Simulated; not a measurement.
## 2H-MoSSe bilayer (2H stacking) in a perpendicular field

Aim: how the 2H-MoSSe bilayer (2H stacking) screens a field along its normal, and what the field does to its bands. A positive field points along +c.

Calculated with an electronic-structure code; plane-wave DFT, PBE-D3(BJ), built-in PAW.

## Step 1: Starting point

The cell holds 6 atoms: 2 Se, 2 Mo and 2 S. Its edges and angles: a = 3.250 Å, b = 3.250 Å, c = 50.636 Å, α = 90.0°, β = 90.0°, γ = 120.0°. Regions: layer 1: 2H-MoSSe, 3 atoms (1 Se, 1 Mo and 1 S); layer 2: 2H-MoSSe, 3 atoms (1 Se, 1 Mo and 1 S). Vacuum lies along c.

## Step 2: Relaxing the slab

The starting cell is a guess, so the in-plane lattice and the atoms are relaxed first, with the slab cut off from its images along the normal.

The input, input.yaml:

```yaml
crystal:
  lattice:
    - [3.25, 0.0, 0.0]
    - [-1.625, 2.8145825623, 0.0]
    - [0.0, 0.0, 50.6361427554]
  atoms:
    - { symbol: Se, position: [0.3333333333, 0.6666666667, 0.4028742888] }
    - { symbol: Mo, position: [0.0, 0.0, 0.4385884125] }
    - { symbol: S, position: [0.3333333333, 0.6666666667, 0.469883172] }
    - { symbol: Se, position: [0.0, 0.0, 0.530116828] }
    - { symbol: Mo, position: [0.3333333333, 0.6666666667, 0.5658309517] }
    - { symbol: S, position: [0.0, 0.0, 0.5971257112] }
  periodic: [true, true, false]
kpoints:
  mp_grid: { grid: [12, 12, 1] }
hamiltonian:
  xc: pbe
  dispersion: d3bj
scf:
  occupations: { method: fermi_dirac, width: 0.05 }
  convergence: { dr2_threshold: 1.0e-09 }
relax:
  f_tol: 0.004
  max_steps: 90
  cell: {}
output:
  write_potential: true
  write_density: true
  volumetric_format: npy
```

On the command line:

```
$ dft run input.yaml --threads 2 --pin off --max-ram 3072MiB --backend cpu --events-out ev --progress --plain --runs-dir out
```

Numbers of over 12 decimals in the logs are rounded to 6 here.

What it wrote:

```text
Warning: relax.cell: scf.convergence.dr2_threshold = 1e-9 eV is looser than the 1.5248839739e-10 eV advised for a relaxation that steers and ends on the stress (1e-10 eV for each atom of the cell: 6, times the square of relax.cell.stress_2d_tol = 0.05 N/m over 19.8 Å (the atoms' height at the walk's start and 5 Å past either face), 2.521e-2 GPa, over a crystal's default 0.05). What an SCF threshold leaves in a stress goes as its square root, and in the free energy as the threshold itself, and one threshold admits the most on a small cell: [figures from the program's tests cut] Set scf.convergence.dr2_threshold to 1.5248839739e-10 eV or tighter. [rest of the remark cut]
Engine: dft, x86_64-unknown-linux-gnu
Pseudopotentials: kind: paw
Pseudopotential: Se, paw, valence charge 16, recommended cutoff 420 eV (normal), Se.paw
Pseudopotential: Mo, paw, valence charge 14, recommended cutoff 420 eV (normal), Mo.paw
Pseudopotential: S, paw, valence charge 6, recommended cutoff 420 eV (normal), S.paw
Functional definition: PBE
  parameter kappa = 0.804
  parameter beta = 0.066725
  exchange = pbe_x(kappa = kappa, mu = beta*pi^2/3)
  correlation = pbe_c(beta = beta)
Crystal: 6 atoms, lattice volume = 463.189 Å³
Basis set: ecut = 420 eV, 9229 PW (Γ), exchange–correlation on 48×48×720 points (8 copies of the dense FFT grid, shifted against one another)
Bands: 44, of which v1, the nominal top of the filled ones, is band 36 counted from 1 (35 counted from 0)
Symmetry: 6 space group operations
Space group: P3m1 (ITA 156), of the structure as read, at distance tolerance 7.7e-5 Å
k-points: 19 of 144 (time reversal used)
Non-local potential: Se, projectors of the file, l = 0: 2, l = 1: 2, l = 2: 3, l = 3: 1
Non-local potential: Mo, projectors of the file, l = 0: 3, l = 1: 2, l = 2: 2, l = 3: 1
Non-local potential: S, projectors of the file, l = 0: 2, l = 1: 2, l = 2: 2
PAW form: soft (Blöchl's): semilocal exchange-correlation on the pseudo side does not see the compensation charge
PAW one-centre angular grid: Se, 590 points (default); XC on 64 Gauss nodes
PAW one-centre angular grid: Mo, 590 points (default); XC on 64 Gauss nodes
PAW one-centre angular grid: S, 110 points (default); XC on 64 Gauss nodes
Initial density: superposition of atomic densities (neutral atoms: chi_scale 0, normalization atom), corrected by the library's trained network
Initial wavefunctions: pseudopotential atomic-orbital guess
Functional: x = pbe(κ = 0.804, μ = 0.219515), c = pbe(β = 0.066725)
SCF iter   1: F=—  HF=-22660.998131 eV  |F-HF|=—  |Δ(HF+E_count)|=         —  Δρ=3.48e-3  dr2=2.96e-1  ethr=1.77e-3  ⟨swp⟩=15.9  Hψ=5121  notcnv=0
preconditioner: auto → Resta (q_TF=auto, 2.001 Å⁻¹)  ε∞=2.9  [insulator: Δε(μ)=0.872 eV  Ē_g=7.557 eV  σ=0.050 eV  W_gap=1.00  n_scr=32 (ndim 8)  ℏωp=10.4 eV  f_vac=0.733  D(μ)=0.00/eV (n_scr^D=0)  ε∞_Penn≈2.9  vacuum switching on, ρ_ref=4.1e-3 e/Å³]
SCF iter   2: F=—  HF=-22661.037429 eV  |F-HF|=—  |Δ(HF+E_count)|=   3.93e-2  Δρ=4.14e-3  dr2=7.53e-1  ethr=4.12e-4  ⟨swp⟩=4.2  Hψ=1717  notcnv=0  defer=32  recentre
SCF iter   3: F=—  HF=-22660.983118 eV  |F-HF|=—  |Δ(HF+E_count)|=   5.43e-2  Δρ=1.74e-3  dr2=2.17e-2  ethr=4.12e-4  ⟨swp⟩=3.6  Hψ=1424  notcnv=0  defer=28
SCF iter   4: F=—  HF=-22660.987001 eV  |F-HF|=—  |Δ(HF+E_count)|=   3.88e-3  Δρ=5.92e-4  dr2=7.88e-3  ethr=3.02e-5  ⟨swp⟩=3.3  Hψ=1741  notcnv=0  defer=24
SCF iter   5: F=—  HF=-22660.986508 eV  |F-HF|=—  |Δ(HF+E_count)|=   4.94e-4  Δρ=2.24e-4  dr2=7.32e-4  ethr=1.09e-5  ⟨swp⟩=2.7  Hψ=1139  notcnv=0  defer=24
SCF iter   6: F=—  HF=-22660.986535 eV  |F-HF|=—  |Δ(HF+E_count)|=   2.78e-5  Δρ=1.48e-4  dr2=1.57e-4  ethr=1.02e-6  ⟨swp⟩=3.3  Hψ=1453  notcnv=0  defer=24
SCF iter   7: F=—  HF=-22660.986551 eV  |F-HF|=—  |Δ(HF+E_count)|=   1.53e-5  Δρ=9.93e-5  dr2=1.66e-4  ethr=2.17e-7  ⟨swp⟩=2.9  Hψ=1636  notcnv=0  defer=24
SCF iter   8: F=—  HF=-22660.986546 eV  |F-HF|=—  |Δ(HF+E_count)|=   4.86e-6  Δρ=2.97e-5  dr2=1.25e-5  ethr=2.17e-7  ⟨swp⟩=2.1  Hψ=1013  notcnv=0  defer=24
SCF iter   9: F=—  HF=-22660.986585 eV  |F-HF|=—  |Δ(HF+E_count)|=   3.91e-5  Δρ=2.06e-5  dr2=5.80e-6  ethr=1.73e-8  ⟨swp⟩=3.0  Hψ=1634  notcnv=0  defer=24
SCF iter  10: F=—  HF=-22660.986447 eV  |F-HF|=—  |Δ(HF+E_count)|=   1.38e-4  Δρ=5.67e-6  dr2=2.84e-7  ethr=8.06e-9  ⟨swp⟩=2.9  Hψ=1222  notcnv=0  defer=24
SCF iter  11: F=—  HF=-22660.986447 eV  |F-HF|=—  |Δ(HF+E_count)|=   4.68e-9  Δρ=2.62e-6  dr2=3.15e-8  ethr=3.95e-10  ⟨swp⟩=3.3  Hψ=1726  notcnv=0  defer=24
SCF iter  12: F=—  HF=-22660.986447 eV  |F-HF|=—  |Δ(HF+E_count)|=   4.17e-8  Δρ=7.92e-7  dr2=1.21e-8  ethr=4.38e-11  ⟨swp⟩=3.0  Hψ=1801  notcnv=0  defer=24
SCF iter  13: F=—  HF=-22660.986447 eV  |F-HF|=—  |Δ(HF+E_count)|=   4.39e-9  Δρ=7.53e-7  dr2=2.70e-8  ethr=1.69e-11  ⟨swp⟩=3.1  Hψ=1306  notcnv=0  defer=24
SCF iter  14: F=—  HF=-22660.986447 eV  |F-HF|=—  |Δ(HF+E_count)|=   1.30e-9  Δρ=2.91e-7  dr2=2.38e-9  ethr=1.69e-11  ⟨swp⟩=2.7  Hψ=1101  notcnv=0  defer=24
SCF iter  15: F=-22660.986447 eV  HF=-22660.986447 eV  |F-HF|=1.73e-9  |Δ(HF+E_count)|=  9.09e-11  Δρ=1.57e-7  dr2=2.98e-10  ethr=1.39e-12  ⟨swp⟩=12.0  Hψ=5953  notcnv=0
SCF 1 converged in 15 iterations: F = -22660.986447 eV  dr2 = 2.98e-10
  greatest PAW one-centre occupation: 1.000 electrons in one spin orbital (limit 2), on the Se atom at site 3 (counted from 0), in its partial waves of l = 2
relax step   1: F+E_penalty+E_count = -22660.98644727 eV  Δ(F+E_penalty+E_count) = +0.000e0 eV  max|allowed force component| = 1.547e0 eV/Å  Δτ_max = 0.0000 Å  P = -8.341 N/m  Ω = 463.189 Å³  fix = [c, alpha, beta]  reactions: c -0.000 N/m  (15 SCF iters, accepted)
Crystal: 6 atoms, lattice volume = 457.114 Å³
Basis set: ecut = 420 eV, 9073 PW (Γ), exchange–correlation on 48×48×720 points (8 copies of the dense FFT grid, shifted against one another)
Initial density: handed on by an earlier stage of this run
Initial wavefunctions: those handed on with the density
iter 1 solved again at ethr=4.07e-4 eV; its pass at ethr=3.10e-3 eV (dr2=2.93e-1 eV) is discarded
SCF iter   1: F=—  HF=-22661.017089 eV  |F-HF|=—  |Δ(HF+E_count)|=         —  Δρ=6.58e-3  dr2=3.01e-1  ethr=4.07e-4  ⟨swp⟩=2.0  Hψ=5539  notcnv=0
preconditioner: auto → Resta (q_TF=auto, 2.005 Å⁻¹)  ε∞=2.6  [insulator: Δε(μ)=0.416 eV  Ē_g=8.129 eV  σ=0.050 eV  W_gap=0.97  n_scr=32 (ndim 8)  ℏωp=10.4 eV  f_vac=0.741  D(μ)=0.02/eV (n_scr^D=0)  ε∞_Penn≈2.6  vacuum switching on, ρ_ref=4.8e-3 e/Å³]
SCF iter   2: F=—  HF=-22660.997098 eV  |F-HF|=—  |Δ(HF+E_count)|=   2.00e-2  Δρ=4.44e-3  dr2=1.99e-1  ethr=4.07e-4  ⟨swp⟩=3.7  Hψ=1655  notcnv=0
[...]
SCF iter   8: F=—  HF=-22661.249665 eV  |F-HF|=—  |Δ(HF+E_count)|=   1.20e-5  Δρ=1.87e-5  dr2=7.69e-6  ethr=2.61e-7  ⟨swp⟩=2.3  Hψ=1095  notcnv=0  defer=24
SCF iter   9: F=—  HF=-22661.249666 eV  |F-HF|=—  |Δ(HF+E_count)|=   1.09e-6  Δρ=1.60e-5  dr2=3.76e-6  ethr=1.07e-8  ⟨swp⟩=3.4  Hψ=1626  notcnv=0  defer=24
SCF iter  10: F=—  HF=-22661.249528 eV  |F-HF|=—  |Δ(HF+E_count)|=   1.38e-4  Δρ=4.37e-6  dr2=1.96e-7  ethr=5.22e-9  ⟨swp⟩=2.5  Hψ=1112  notcnv=0  defer=24
SCF iter  11: F=—  HF=-22661.249529 eV  |F-HF|=—  |Δ(HF+E_count)|=   1.00e-7  Δρ=1.75e-6  dr2=2.27e-8  ethr=2.72e-10  ⟨swp⟩=3.2  Hψ=1635  notcnv=0  defer=24
SCF iter  12: F=—  HF=-22661.249529 eV  |F-HF|=—  |Δ(HF+E_count)|=   3.45e-8  Δρ=6.77e-7  dr2=5.73e-9  ethr=3.15e-11  ⟨swp⟩=3.1  Hψ=1436  notcnv=0  defer=24
SCF iter  13: F=—  HF=-22661.249529 eV  |F-HF|=—  |Δ(HF+E_count)|=   4.93e-9  Δρ=4.58e-7  dr2=5.31e-9  ethr=7.96e-12  ⟨swp⟩=3.1  Hψ=1321  notcnv=0  defer=24
SCF iter  14: F=-22661.249529 eV  HF=-22661.249529 eV  |F-HF|=5.82e-10  |Δ(HF+E_count)|=  6.26e-10  Δρ=1.00e-7  dr2=1.35e-10  ethr=1.39e-12  ⟨swp⟩=10.9  Hψ=6693  notcnv=0
SCF 3 converged in 14 iterations: F = -22661.249529 eV  dr2 = 1.35e-10
relax step   3: F+E_penalty+E_count = -22661.24952862 eV  Δ(F+E_penalty+E_count) = -2.631e-1 eV  max|allowed force component| = 3.183e-1 eV/Å  Δτ_max = 0.0943 Å  P = -1.485 N/m  Ω = 453.978 Å³  energy of the carried Pulay correction = +2.614e-4 eV  fix = [c, alpha, beta]  reactions: c -0.000 N/m  (14 SCF iters, accepted)
[...]
relax step   4: F+E_penalty+E_count = -22661.26505272 eV  Δ(F+E_penalty+E_count) = -1.552e-2 eV  max|allowed force component| = 4.464e-2 eV/Å  Δτ_max = 0.0965 Å  P = +0.170 N/m  Ω = 452.894 Å³  energy of the carried Pulay correction = +2.926e-4 eV  fix = [c, alpha, beta]  reactions: c +0.000 N/m  (13 SCF iters, accepted)
[...]
relax step   5: F+E_penalty+E_count = -22661.26524623 eV  Δ(F+E_penalty+E_count) = -1.935e-4 eV  max|allowed force component| = 9.864e-3 eV/Å  Δτ_max = 0.0085 Å  P = +0.056 N/m  Ω = 452.988 Å³  energy of the carried Pulay correction = +2.899e-4 eV  fix = [c, alpha, beta]  reactions: c +0.000 N/m  (10 SCF iters, accepted)
[...]
relax step   6: F+E_penalty+E_count = -22661.26525084 eV  Δ(F+E_penalty+E_count) = -4.608e-6 eV  max|allowed force component| = 2.066e-3 eV/Å  Δτ_max = 0.0012 Å  P = +0.017 N/m  Ω = 453.049 Å³  energy of the carried Pulay correction = +2.881e-4 eV  fix = [c, alpha, beta]  reactions: c +0.000 N/m  (8 SCF iters, accepted)
Initial wavefunctions: pseudopotential atomic-orbital guess (no wavefunctions were taken with the density)
iter 1 solved again at ethr=8.32e-8 eV; its pass at ethr=3.10e-3 eV (dr2=5.99e-5 eV) is discarded
SCF iter   1: F=—  HF=-22661.265135 eV  |F-HF|=—  |Δ(HF+E_count)|=         —  Δρ=1.48e-5  dr2=1.46e-7  ethr=8.32e-8  ⟨swp⟩=6.8  Hψ=9739  notcnv=0
preconditioner: auto → Resta (q_TF=auto, 2.008 Å⁻¹)  ε∞=2.7  [insulator: Δε(μ)=0.871 eV  Ē_g=7.963 eV  σ=0.050 eV  W_gap=1.00  n_scr=32 (ndim 8)  ℏωp=10.5 eV  f_vac=0.741  D(μ)=0.00/eV (n_scr^D=0)  ε∞_Penn≈2.7  vacuum switching on, ρ_ref=4.6e-3 e/Å³]
SCF iter   2: F=—  HF=-22661.264942 eV  |F-HF|=—  |Δ(HF+E_count)|=   1.93e-4  Δρ=7.44e-6  dr2=3.55e-8  ethr=2.03e-10  ⟨swp⟩=4.3  Hψ=2313  notcnv=0
SCF iter   3: F=—  HF=-22661.264942 eV  |F-HF|=—  |Δ(HF+E_count)|=   3.22e-8  Δρ=1.58e-6  dr2=1.07e-8  ethr=4.93e-11  ⟨swp⟩=2.8  Hψ=1651  notcnv=0
SCF iter   4: F=—  HF=-22661.264942 eV  |F-HF|=—  |Δ(HF+E_count)|=   2.06e-9  Δρ=8.46e-7  dr2=2.08e-8  ethr=1.49e-11  ⟨swp⟩=3.4  Hψ=1684  notcnv=0
SCF iter   5: F=—  HF=-22661.264942 eV  |F-HF|=—  |Δ(HF+E_count)|=   1.27e-9  Δρ=4.14e-7  dr2=3.45e-9  ethr=1.49e-11  ⟨swp⟩=1.8  Hψ=990  notcnv=0
SCF iter   6: F=-22661.264942 eV  HF=-22661.264942 eV  |F-HF|=0.00e0  |Δ(HF+E_count)|=  8.00e-11  Δρ=1.30e-7  dr2=3.37e-10  ethr=1.39e-12  ⟨swp⟩=13.7  Hψ=7106  notcnv=0
SCF 7 converged in 6 iterations: F = -22661.264942 eV  dr2 = 3.37e-10
relax step   7: F+E_penalty+E_count = -22661.26494236 eV  Δ(F+E_penalty+E_count) = +3.085e-4 eV  max|allowed force component| = 2.020e-3 eV/Å  Δτ_max = 0.0000 Å  P = +0.020 N/m  Ω = 453.049 Å³  fix = [c, alpha, beta]  reactions: c +0.000 N/m  stress off target by 2.00e-2 N/m on what of the cell is left free  SCF on the basis re-selected at this cell (its energy is not comparable with the rows above)  (6 SCF iters)
basis re-selected at this cell: Δ(F+E_penalty+E_count) = +3.085e-4 eV, ΔP = +0.003 N/m vs the last step (what re-selecting the basis moved, of the pressure what is left beyond the Pulay correction that the steps carried, after the strain that the cell walked since its last selection, with what the two solves' SCF thresholds leave and, on support functions, any second-order correction that the steps lacked; it is no m [...]
SCF converged after 6 iterations
Free energy (F): -22661.264942 eV
Harris-Foulkes:  -22661.264942 eV  (|F-HF|=0.00e0)
Internal energy: -22661.264933 eV  (E = F + TS)
E sigma→0 (E₀):  -22661.264937 eV
Entropy (-TS):   -0.000010 eV (-0.002 meV/atom)
Fermi energy:    -4.750017 eV
--- Per-component energies (eV) ---
  E_band       = -2194.020156
  E_kinetic    = 1336.644563
  E_local      = -468541.782223  (includes V_loc(G=0)·N_el)
  E_nonlocal   = -848.866261
  E_hartree    = 233275.989883
  E_xc         = -771.858039
  E_vxc        = -832.346084  (∫ρ·V_xc dr)
  E_paw        = -11425.584015  (= ΣΔE_a)
  E_vpaw       = 140.348541  (= ΣTr[D̂ρ^β])
  E_aug_tail   = -0.001111  (compensation charges beyond the density's cutoff)
  E_ewald      = 224316.554061
  E_disp       = -2.361790  (pairwise vdW)
  E_smearing   = -0.000010  (= −TS)
  E_closure    = -0.000000  (closes the sum)
  Σ components = -22661.264942   (vs F -22661.264942, Δ=0.00e0)
--- Forces (eV/Å), atoms counted from 1 ---
  atom   1  Se     0.00000000     0.00000000     0.00202048
  atom   2  Mo    -0.00000000     0.00000000    -0.00138720
  atom   3  S      0.00000000     0.00000000    -0.00089465
  atom   4  Se     0.00000000    -0.00000000     0.00169933
  atom   5  Mo     0.00000000     0.00000000    -0.00049575
  atom   6  S      0.00000000    -0.00000000    -0.00093676
  max |Σ_I F_I| component: 5.45e-6 eV/Å
--- 2D stress c σ (N/m, compression-positive) ---
        0.020013      -0.000000      -0.000000
        0.000000       0.020013      -0.000000
       -0.000000      -0.000000       0.000000
  P = ½ c Tr σ = 0.0200 N/m
--- Band table (eV; the first three rows and the last of 19) ---
  k-point 0: bands = [... 32 lower, -6.4407, -6.4407, -5.7631, -5.1394, -3.0790, -3.0790, -2.7207, -2.7207, ... 4 higher]
  k-point 1: bands = [... 32 lower, -6.5799, -6.4628, -5.7312, -5.2625, -3.2323, -3.0846, -3.0099, -2.7699, ... 4 higher]
  k-point 2: bands = [... 32 lower, -6.8139, -6.5518, -5.9865, -5.5850, -3.7703, -3.3210, -3.2511, -2.8890, ... 4 higher]
  k-point 18: bands = [... 32 lower, -7.9267, -7.4348, -5.9527, -5.3106, -4.2623, -3.6183, -3.2697, -2.5702, ... 4 higher]
  the weakly bound empty levels are not read free of the cell's end (no_gap_told)
--- Relaxed structure (6 steps of the walk, 5 accepted, 1 SCFs on fresh bases) ---
  F+E_penalty+E_count = -22661.26494236 eV   max|allowed force component| = 2.020e-3 eV/Å   (the final SCF, on the basis selected at the relaxed cell)
  cell:  # Å, volume = 453.0489 Å³
    - [3.214230, -2.647523710211199e-18, 0]
    - [-1.607115, 2.783605, 0]
    - [0, 0, 50.6361427554]
  atoms:
    - { symbol: Se, position: [0.333333, 0.666667, 0.406769] }
    - { symbol: Mo, position: [-2.2396139124000526e-18, -2.775557561562891e-17, 0.440531] }
    - { symbol: S, position: [0.333333, 0.666667, 0.470802] }
    - { symbol: Se, position: [7.0287966913664175e-19, -2.775557561562891e-17, 0.529507] }
    - { symbol: Mo, position: [0.333333, 0.666667, 0.563258] }
    - { symbol: S, position: [4.120014648270035e-18, -2.775557561562891e-17, 0.593553] }
```

It took 5 min on 2 threads of AMD EPYC (Zen 3), shared host; peak memory 0.85 GiB; 9.6 min of CPU time.

The steps of the relaxation:

```csv
step,energy less that of the first step (eV),largest force component (eV/Å),volume (Å³)
1,0.0000,1.5474,463.19
2,0.0174,2.2712,457.11
3,-0.2631,0.3183,453.98
4,-0.2786,0.0446,452.89
5,-0.2788,0.0099,452.99
6,-0.2788,0.0021,453.05
7*,-0.2785,0.0020,453.05
```

Relaxation steps marked * repeat the geometry before them on a plane-wave basis chosen anew for their cell, so energy and pressure can jump there. Relaxation step 2 was tried and not accepted.

Forces are held to the 6 operations that the run works with; a distortion that breaks them can't arise in this run.

```csv
cell as run,before,after,change
a (Å),3.250,3.214,-1.1 %
b (Å),3.250,3.214,-1.1 %
```

The atoms that moved most (Å, along periodic axes as changes of fractional coordinates times the final cell, across vacuum about the mean position):

| atom | dx | dy | dz | length |
| --- | --- | --- | --- | --- |
| Se1 | 0.000 | 0.000 | 0.197 | 0.197 |
| S6 | 0.000 | 0.000 | -0.181 | 0.181 |
| Mo5 | 0.000 | 0.000 | -0.130 | 0.130 |
| Mo2 | 0.000 | 0.000 | 0.098 | 0.098 |
| S3 | 0.000 | 0.000 | 0.047 | 0.047 |
| Se4 | 0.000 | 0.000 | -0.031 | 0.031 |

Final coordinates:

```cif
data_structure
_symmetry_space_group_name_H-M 'P 1'
_symmetry_Int_Tables_number 1
_cell_length_a 3.2142
_cell_length_b 3.2142
_cell_length_c 50.6361
_cell_angle_alpha 90.000
_cell_angle_beta 90.000
_cell_angle_gamma 120.000
_cell_volume 453.05
loop_
_atom_site_label
_atom_site_type_symbol
_atom_site_fract_x
_atom_site_fract_y
_atom_site_fract_z
_atom_site_occupancy
Se1 Se 0.33333 0.66667 0.40677 1
Mo2 Mo 0.00000 0.00000 0.44053 1
S3 S 0.33333 0.66667 0.47080 1
Se4 Se 0.00000 0.00000 0.52951 1
Mo5 Mo 0.33333 0.66667 0.56326 1
S6 S 0.00000 0.00000 0.59355 1
```

The lattice constant a goes from 3.250 to 3.214 Å.

[end of part 1 of 3]

[Logs are printed without paths, hosts, clocks, repeated set-up lines and the standing remarks that a program may print on its own settings, such as how far it seeks lower states.]

[Hosts, paths, dates, database ids (printed as entryN), source tags and the programs' standing remarks are cut or masked in the printed files.]

[Maps of the electrostatic potential energy from the program leave out the sawtooth potential of an applied field or a dipole correction, so their vacuum need not be flat; planar profiles and work functions include it.]
